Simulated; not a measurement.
# KCaF3 (model cell, started as cubic perovskite with Ca in the octahedra): a soft mode frozen in, part 3 of 3

Which phase does KCaF3 (model cell, started as cubic perovskite with Ca in the octahedra) fall into along its unstable mode, and how much energy does it gain?

DFT LDA, scalar-relativistic, plane waves, PAW.

So far. Step 5 (Energy along the mode, all amplitudes (two of the runs …): The lowest of the steps tried is the last one, at 0.6 Å, 27.0 meV/atom below the parent; the bottom of the well need not coincide with a step. Step 7 (The new phase in its own primitive cell): The largest force component left is 0.12 meV/Å and the pressure is -0.002 GPa, within the tolerances set. The cell now holds 15.50 Å³/atom. The relaxed cell has a, b, c = 6.027, 8.466, 6.077 Å (conventional setting).

The structure was built from a prototype and need not be the compound's stable phase.

## Step 8: Modes of the new phase, k-mesh 6×6×6

A relaxed structure may still be a saddle point, so its zone-centre modes are computed. The response to a homogeneous field gives the Born charges and the dielectric tensor.

input.yaml

```yaml
crystal:
  lattice:
    - [-3.0133384422, 4.2331847667, 3.0385289803]
    - [3.0133384422, -4.2331847667, 3.0385289803]
    - [3.0133384422, 4.2331847667, -3.0385289803]
  atoms:
    - { symbol: K, position: [0.7671487624, 0.0171487624, 0.75] }
    - { symbol: K, position: [0.2328512376, 0.9828512376, 0.25] }
    - { symbol: Ca, position: [0.5, 0.5, 0.0] }
    - { symbol: Ca, position: [0.0, 0.5, 0.5] }
    - { symbol: F, position: [0.3484940691, 0.5984940691, 0.75] }
    - { symbol: F, position: [0.6515059309, 0.4015059309, 0.25] }
    - { symbol: F, position: [0.1941128818, 0.0, 0.6941128818] }
    - { symbol: F, position: [0.8058871182, 0.0, 0.3058871182] }
    - { symbol: F, position: [0.1941128818, 0.5, 0.1941128818] }
    - { symbol: F, position: [0.8058871182, 0.5, 0.8058871182] }
kpoints:
  mp_grid: { grid: [6, 6, 6] }
hamiltonian:
  xc: lda
scf:
  occupations: { method: fixed }
output:
  eigenvalues: true
phonons:
  method: dfpt
  dielectric: true
  rigid_motions: translations
```

Started as:

```bash
$ dft run input.yaml --threads 4 --pin off --max-ram 14336MiB --backend cpu --events-out ev --progress --plain --runs-dir out
```

Numbers of over 12 decimals in the logs are rounded to 6 here.

The log of the run:

```text
[...]
Crystal: 10 atoms, lattice volume = 155.038 Å³
Basis set: ecut = 420 eV, 3027 PW (Γ), exchange–correlation on 96×96×96 points (8 copies of the dense FFT grid, shifted against one another)
Bands: 50, of which v1, the nominal top of the filled ones, is band 40 counted from 1 (39 counted from 0)
Symmetry: 8 space group operations
k-points: 112 of 216 (irreducible under 1 space group operation, time reversal used)
[...]
SCF iter   1: F=—  HF=-11318.727238 eV  |F-HF|=—  |Δ(HF+E_count)|=         —  Δρ=1.80e-2  dr2=3.63e-1  ethr=1.77e-3  ⟨swp⟩=6.0  Hψ=21163  notcnv=0  defer=810
[...]
SCF iter   9: F=-11318.624466 eV  HF=-11318.624466 eV  |F-HF|=5.46e-12  |Δ(HF+E_count)|=  1.02e-10  Δρ=1.65e-7  dr2=5.25e-11  ethr=1.00e-12  ⟨swp⟩=14.2  Hψ=42238  notcnv=0
SCF 1 converged in 9 iterations: F = -11318.624466 eV  dr2 = 5.25e-11
[...]
NSCF: frozen V_eff on 5 k-points
DFPT response loops at Γ: preconditioner auto → none (the input reference at scf.mixing.eps_inf says where Resta's filter doesn't serve); β = 0.50; Broyden in place of MSR1
SCF converged after 9 iterations
Free energy (F): -11318.624466 eV
[...]
Internal energy: -11318.624466 eV  (E = F + TS)
E sigma→0 (E₀):  -11318.624466 eV
Fermi energy:    1.680640 eV
[...]
--- Band table (eV; the first three rows and the last of 112) ---
  k-point 0: bands = [... 36 lower, 1.5961, 1.5978, 1.6548, 1.6718, 8.4626, 10.8016, 10.9360, 11.1234, ... 6 higher]
  k-point 1: bands = [... 36 lower, 1.5443, 1.5893, 1.5997, 1.6204, 8.7699, 10.8968, 10.9610, 11.1637, ... 6 higher]
  k-point 2: bands = [... 36 lower, 1.4770, 1.5493, 1.5629, 1.6080, 9.5630, 11.0155, 11.1037, 11.2760, ... 6 higher]
  k-point 111: bands = [... 36 lower, 1.3563, 1.5088, 1.5527, 1.6806, 10.8075, 10.9551, 11.0772, 11.1244, ... 6 higher]
--- Phonons (Γ-DFPT): 12 representative perturbations + reference, on 112 of 216 k-points (Σ response iterations 45) ---
  k mesh reduced under 1 symmetry operation, with k and −k counted as one. Each operation leaves every solved perturbation unchanged. A smaller set is not considered because the run solves the response to a homogeneous field
  ASR residual: 8.019e-5 → 0.000e0 eV/Å²; symmetrization residual: 1.439e-5 eV/Å²
  ASR residual per site (eV/Å²): 2.41e-5 2.41e-5 2.51e-5 2.51e-5 8.02e-5 8.02e-5 3.09e-5 3.09e-5 3.09e-5 3.09e-5
  Γ frequencies (cm⁻¹): -28.21 0.00 0.00 0.00 22.45 87.50 127.89 130.73 132.78 133.83 142.39 145.03 161.96 177.44 178.94 179.63 183.91 207.48 207.53 208.16 240.50 304.49 307.45 317.81 367.71 378.43 399.43 413.76 423.85 469.33
  ε∞ (high-frequency dielectric tensor):
        2.160492     0.000000     0.000000
        0.000000     2.165882     0.000000
        0.000000     0.000000     2.185521
  softest optical mode at Γ: -28.21 cm⁻¹; the repairs (sum rule, projections) moved no ω² at Γ by more than (2.72 cm⁻¹)²
  Born effective charges Z* (e; rows j = field, columns β = displacement):
    site 0:
         1.16840   -0.00000   -0.00000
         0.00000    1.12151   -0.00000
        -0.00000    0.00000    1.22469
    site 1:
         1.16840   -0.00000   -0.00000
        -0.00000    1.12151   -0.00000
        -0.00000    0.00000    1.22469
    site 2:
         2.29614   -0.00000   -0.00000
         0.00000    2.37582    0.00398
        -0.00000    0.11444    2.37018
    site 3:
         2.29614   -0.00000   -0.00000
         0.00000    2.37582   -0.00398
        -0.00000   -0.11444    2.37018
    site 4:
        -0.89328   -0.00000   -0.00000
         0.00000   -1.60167   -0.00000
        -0.00000    0.00000   -1.02769
    site 5:
        -0.89328   -0.00000   -0.00000
         0.00000   -1.60167   -0.00000
        -0.00000    0.00000   -1.02769
    site 6:
        -1.28563   -0.00000   -0.33544
         0.00000   -0.94783   -0.00000
        -0.33039    0.00000   -1.28359
    site 7:
        -1.28563    0.00000   -0.33544
        -0.00000   -0.94783   -0.00000
        -0.33039    0.00000   -1.28359
    site 8:
        -1.28563   -0.00000    0.33544
         0.00000   -0.94783   -0.00000
         0.33039    0.00000   -1.28359
    site 9:
        -1.28563    0.00000    0.33544
        -0.00000   -0.94783   -0.00000
         0.33039    0.00000   -1.28359
  Z* charge neutrality: 5.199e-5 e pre-enforcement
  k-mesh period / interband length: 36.1 Å / 0.88 Å = 40.92 at k = (0.0000, 0.0000, 0.0000), direct gap 6.791 eV — 14 or more, which is no proof of convergence
  optical modes at Γ without the LO–TO term, one row a degenerate level:
      ω (cm⁻¹)  modes    IR ((D/Å)²/amu)
        -28.21      1             2.0974
         22.45      1             0.0000
         87.50      1             0.0000
        127.89      1             0.0000
        130.73      1             0.0000
        132.78      1             0.0000
        133.83      1             3.1856
[...]
optical modes at Γ + LO–TO along q̂ = [1.0000, 0.0000, 0.0000]:
      ω (cm⁻¹)  modes    IR ((D/Å)²/amu)
[...]
optical modes at Γ + LO–TO along q̂ = [0.0000, 1.0000, 0.0000]:
      ω (cm⁻¹)  modes    IR ((D/Å)²/amu)
[...]
optical modes at Γ + LO–TO along q̂ = [0.0000, 0.0000, 1.0000]:
      ω (cm⁻¹)  modes    IR ((D/Å)²/amu)
[...]
208.16      1             0.0000
        240.50      1             0.0000
        253.55      1             1.6032
        304.49      1             0.0000
        317.81      1             1.0230
        321.46      1             1.0389
        367.71      1             0.0000
        378.43      1             0.0000
        399.43      1            10.8224
        413.76      1            11.1171
        469.33      1             0.0000
        518.10      1            16.6067
```

Run time: 9.4 min. Hardware: 4 threads of Arm Neoverse V1, shared host; peak memory 3.3 GiB.

This step gave:

| Property | Result |
| --- | --- |
| sum-rule residual before enforcement | 8.02e-5 eV/Å² |
| miss of the charge sum rule | 5.20e-5 e |
| point group | mmm |
| highest optical mode at the zone centre (no LO-TO term) | 469.3 cm⁻¹ |
| lowest optical zone-centre mode | -28.21 cm⁻¹ |
| mean high-frequency dielectric constant | 2.171 |
| largest Born charge (third of the trace) | 2.347 e |
| top of the zone-centre spectrum with the field | 518.1 cm⁻¹ |

Without the LO-TO term. Patterns of degenerate modes are one choice out of their space. The modes at Γ (shares of kinetic energy by element, %) (negative means imaginary):

| mode | frequency (cm⁻¹) | symmetry | K % | Ca % | F % |
| --- | --- | --- | --- | --- | --- |
| 1 | -28.2 | B3u | 26 | 0 | 74 |
| 2 | 0.0 | acoustic | 29 | 29 | 42 |
| 3 | 0.0 | acoustic | 29 | 29 | 42 |
| 4 | 0.0 | acoustic | 29 | 29 | 42 |
| 5 | 22.4 | B2g | 28 | 0 | 72 |
| 6 | 87.5 | B1g | 0 | 0 | 100 |
| 7 | 127.9 | B3g | 100 | 0 | 0 |
| 8 | 130.7 | B2g | 69 | 0 | 31 |
| 9 | 132.8 | Au | 0 | 4 | 96 |
| 10 | 133.8 | B2u | 70 | 7 | 23 |
| 11 | 142.4 | B3u | 38 | 2 | 61 |
| 12 | 145.0 | Ag | 72 | 0 | 28 |
| 13 | 162.0 | B1u | 53 | 9 | 38 |
| 14 | 177.4 | B3u | 8 | 40 | 52 |
| 15 | 178.9 | Ag | 27 | 0 | 73 |
| 16 | 179.6 | B2u | 1 | 41 | 58 |
| 17 | 183.9 | B1u | 14 | 16 | 69 |
| 18 | 207.5 | not assigned | 4 | 29 | 67 |
| 19 | 207.5 | not assigned | 4 | 0 | 96 |
| 20 | 208.2 | B3g | 0 | 0 | 100 |
| 21 | 240.5 | Ag | 1 | 0 | 99 |
| 22 | 304.5 | Au | 0 | 96 | 4 |
| 23 | 307.4 | B1u | 0 | 88 | 12 |
| 24 | 317.8 | B2u | 0 | 94 | 5 |
| 25 | 367.7 | B3g | 0 | 0 | 100 |
| 26 | 378.4 | B1g | 0 | 0 | 100 |
| 27 | 399.4 | B2u | 0 | 29 | 71 |
| 28 | 413.8 | B3u | 0 | 29 | 71 |
| 29 | 423.9 | B1u | 0 | 28 | 72 |
| 30 | 469.3 | B3g | 0 | 0 | 100 |

Displacements in mode 1 (-28.2 cm⁻¹), the largest set to 1:
```
K1  -0.43  0.00  0.00
K2  -0.43  0.00  0.00
Ca3  0.05  0.00  0.00
Ca4  0.05  0.00  0.00
F5   1.00  0.00  0.00
F6   1.00  0.00  0.00
F7  -0.11  0.00  0.20
F8  -0.11  0.00  0.20
F9  -0.11  0.00 -0.20
F10 -0.11  0.00 -0.20
```

Displacements in mode 18 (207.5 cm⁻¹), the largest set to 1:
```
K1   0.00  0.00 -0.18
K2   0.00  0.00 -0.18
Ca3  0.00 -0.37 -0.35
Ca4  0.00  0.37 -0.35
F5   0.00  0.00  1.00
F6   0.00  0.00  1.00
F7  -0.36  0.00  0.06
F8  -0.36  0.00  0.06
F9   0.36  0.00  0.06
F10  0.36  0.00  0.06
```

Optical modes at the zone centre, without and with the macroscopic field of the longitudinal modes; each column is sorted by frequency, so a row need not hold one and the same mode. Modes with and without the field, by row:

| rank among optical modes | no field (cm⁻¹) | q along (1, 0, 0) (cm⁻¹) | q along (0, 1, 0) (cm⁻¹) | q along (0, 0, 1) (cm⁻¹) |
| --- | --- | --- | --- | --- |
| 1 | -28.2 | 22.4 | -28.2 | -28.2 |
| 2 | 22.4 | 60.9 | 22.4 | 22.4 |
| 3 | 87.5 | 87.5 | 87.5 | 87.5 |
| 4 | 127.9 | 127.9 | 127.9 | 127.9 |
| 5 | 130.7 | 130.7 | 130.7 | 130.7 |
| 6 | 132.8 | 132.8 | 132.8 | 132.8 |
| 7 | 133.8 | 133.8 | 142.4 | 133.8 |
| 8 | 142.4 | 145 | 145 | 142.4 |
| 9 | 145 | 158.6 | 151.5 | 145 |
| 10 | 162 | 162 | 162 | 170.5 |
| 11 | 177.4 | 178.9 | 177.4 | 177.4 |
| 12 | 178.9 | 179.6 | 178.9 | 178.9 |
| 13 | 179.6 | 183.9 | 183.9 | 179.6 |
| 14 | 183.9 | 207.5 | 207.5 | 184.3 |
| 15 | 207.5 | 207.5 | 207.5 | 207.5 |
| 16 | 207.5 | 208.2 | 208.2 | 208.2 |
| 17 | 208.2 | 225.4 | 227.1 | 240.5 |
| 18 | 240.5 | 240.5 | 240.5 | 253.6 |
| 19 | 304.5 | 304.5 | 304.5 | 304.5 |
| 20 | 307.4 | 307.4 | 307.4 | 317.8 |
| 21 | 317.8 | 317.8 | 323.7 | 321.5 |
| 22 | 367.7 | 367.7 | 367.7 | 367.7 |
| 23 | 378.4 | 378.4 | 378.4 | 378.4 |
| 24 | 399.4 | 399.4 | 413.8 | 399.4 |
| 25 | 413.8 | 423.9 | 423.9 | 413.8 |
| 26 | 423.9 | 469.3 | 469.3 | 469.3 |
| 27 | 469.3 | 508.3 | 499.4 | 518.1 |

Born charge (rows field, columns displacement) (e), principal values of the symmetric part by kind of site:

| atom | atoms with these values | low | middle | high | mean |
| --- | --- | --- | --- | --- | --- |
| K1 | 2 | 1.12 | 1.17 | 1.22 | 1.17 |
| Ca3 | 2 | 2.30 | 2.31 | 2.43 | 2.35 |
| F5 | 2 | -1.60 | -1.03 | -0.89 | -1.17 |
| F7 | 4 | -1.62 | -0.95 | -0.95 | -1.17 |

In full for K1:

```
1.17 0.00 0.00
0.00 1.12 0.00
0.00 0.00 1.22
```

High-frequency dielectric tensor:

```
2.16 0.00 0.00
0.00 2.17 0.00
0.00 0.00 2.19
```

Transverse modes; imaginary modes are left out. Infrared lines, with heights relative to the strongest:

| position (cm⁻¹) | lines merged | relative intensity |
| --- | --- | --- |
| 22 | 1 | 0.0 |
| 88 | 1 | 0.0 |
| 128 | 1 | 0.0 |
| 131 | 1 | 0.0 |
| 133 | 1 | 0.0 |
| 134 | 1 | 29 |
| 142 | 1 | 23 |
| 145 | 1 | 0.0 |
| 162 | 1 | 17 |
| 177 | 1 | 22 |
| 179 | 1 | 0.0 |
| 180 | 1 | 32 |
| 184 | 1 | 0.7 |
| 208 | 3 | 48 |
| 240 | 1 | 0.0 |
| 304 | 1 | 0.0 |
| 308 | 1 | 14 |
| 318 | 1 | 9.2 |
| 368 | 1 | 0.0 |
| 378 | 1 | 0.0 |
| 399 | 1 | 97 |
| 414 | 1 | 100 |
| 424 | 1 | 94 |
| 469 | 1 | 0.0 |

Before it was imposed, the acoustic sum rule was missed by 8.0e-5 eV/Å² and the charge sum rule by 5.2e-5 e. Small misses are needed for a sound result but don't prove that mesh and cutoff are converged. The lowest optical mode is imaginary, 28.2i cm⁻¹, so the energy falls along it.

## Step 9: Outcome

- unstable mode of the parent: q = (-0.5, -0.5, -0.5), 113i cm⁻¹
- depth at the lowest point sampled: 27.0 meV/atom
- largest atomic shift at that point: 0.6 Å
- space group reached (within 0.01 Å): Imma
- energy gained over the parent (first relaxation, on the mesh of the frozen mode): 37.0 meV/atom
- volume per atom, phase reached: 15.5 Å³
- gap on the k-mesh, phase reached: 6.78 eV
- lowest optical zone-centre mode, phase reached: -28.2 cm⁻¹
- highest optical mode at the zone centre (no LO-TO term), phase reached: 469 cm⁻¹

In words: Along this mode the structure falls into Imma, 37.0 meV/atom below the parent. At the parent's cell the well is 26.95 meV/atom deep on the steps tried, with its lowest point at a shift of 0.6 Å. That is the last step tried, so the steps alone don't bracket the bottom of the well. Relaxing atoms and cell changes the gain by +10.05 meV/atom against the lowest step (energies at zero smearing). The new phase still has an imaginary mode at the zone centre of its cell, so it is a saddle point on the way to a lower structure. Of the 5 patterns followed to their end from this parent, this one reaches the lowest energy. Each path keeps the symmetry of its pattern, so a lower phase may lie along a pattern not tried. The starting cell was built on a prototype and not taken from a measurement, so the phase need not exist.

[Logs are printed without paths, hosts, clocks, repeated set-up lines and the standing remarks that a program may print on its own settings, such as how far it seeks lower states.]

[Hosts, paths, dates, database ids (printed as entryN), source tags and the programs' standing remarks are cut or masked in the printed files.]
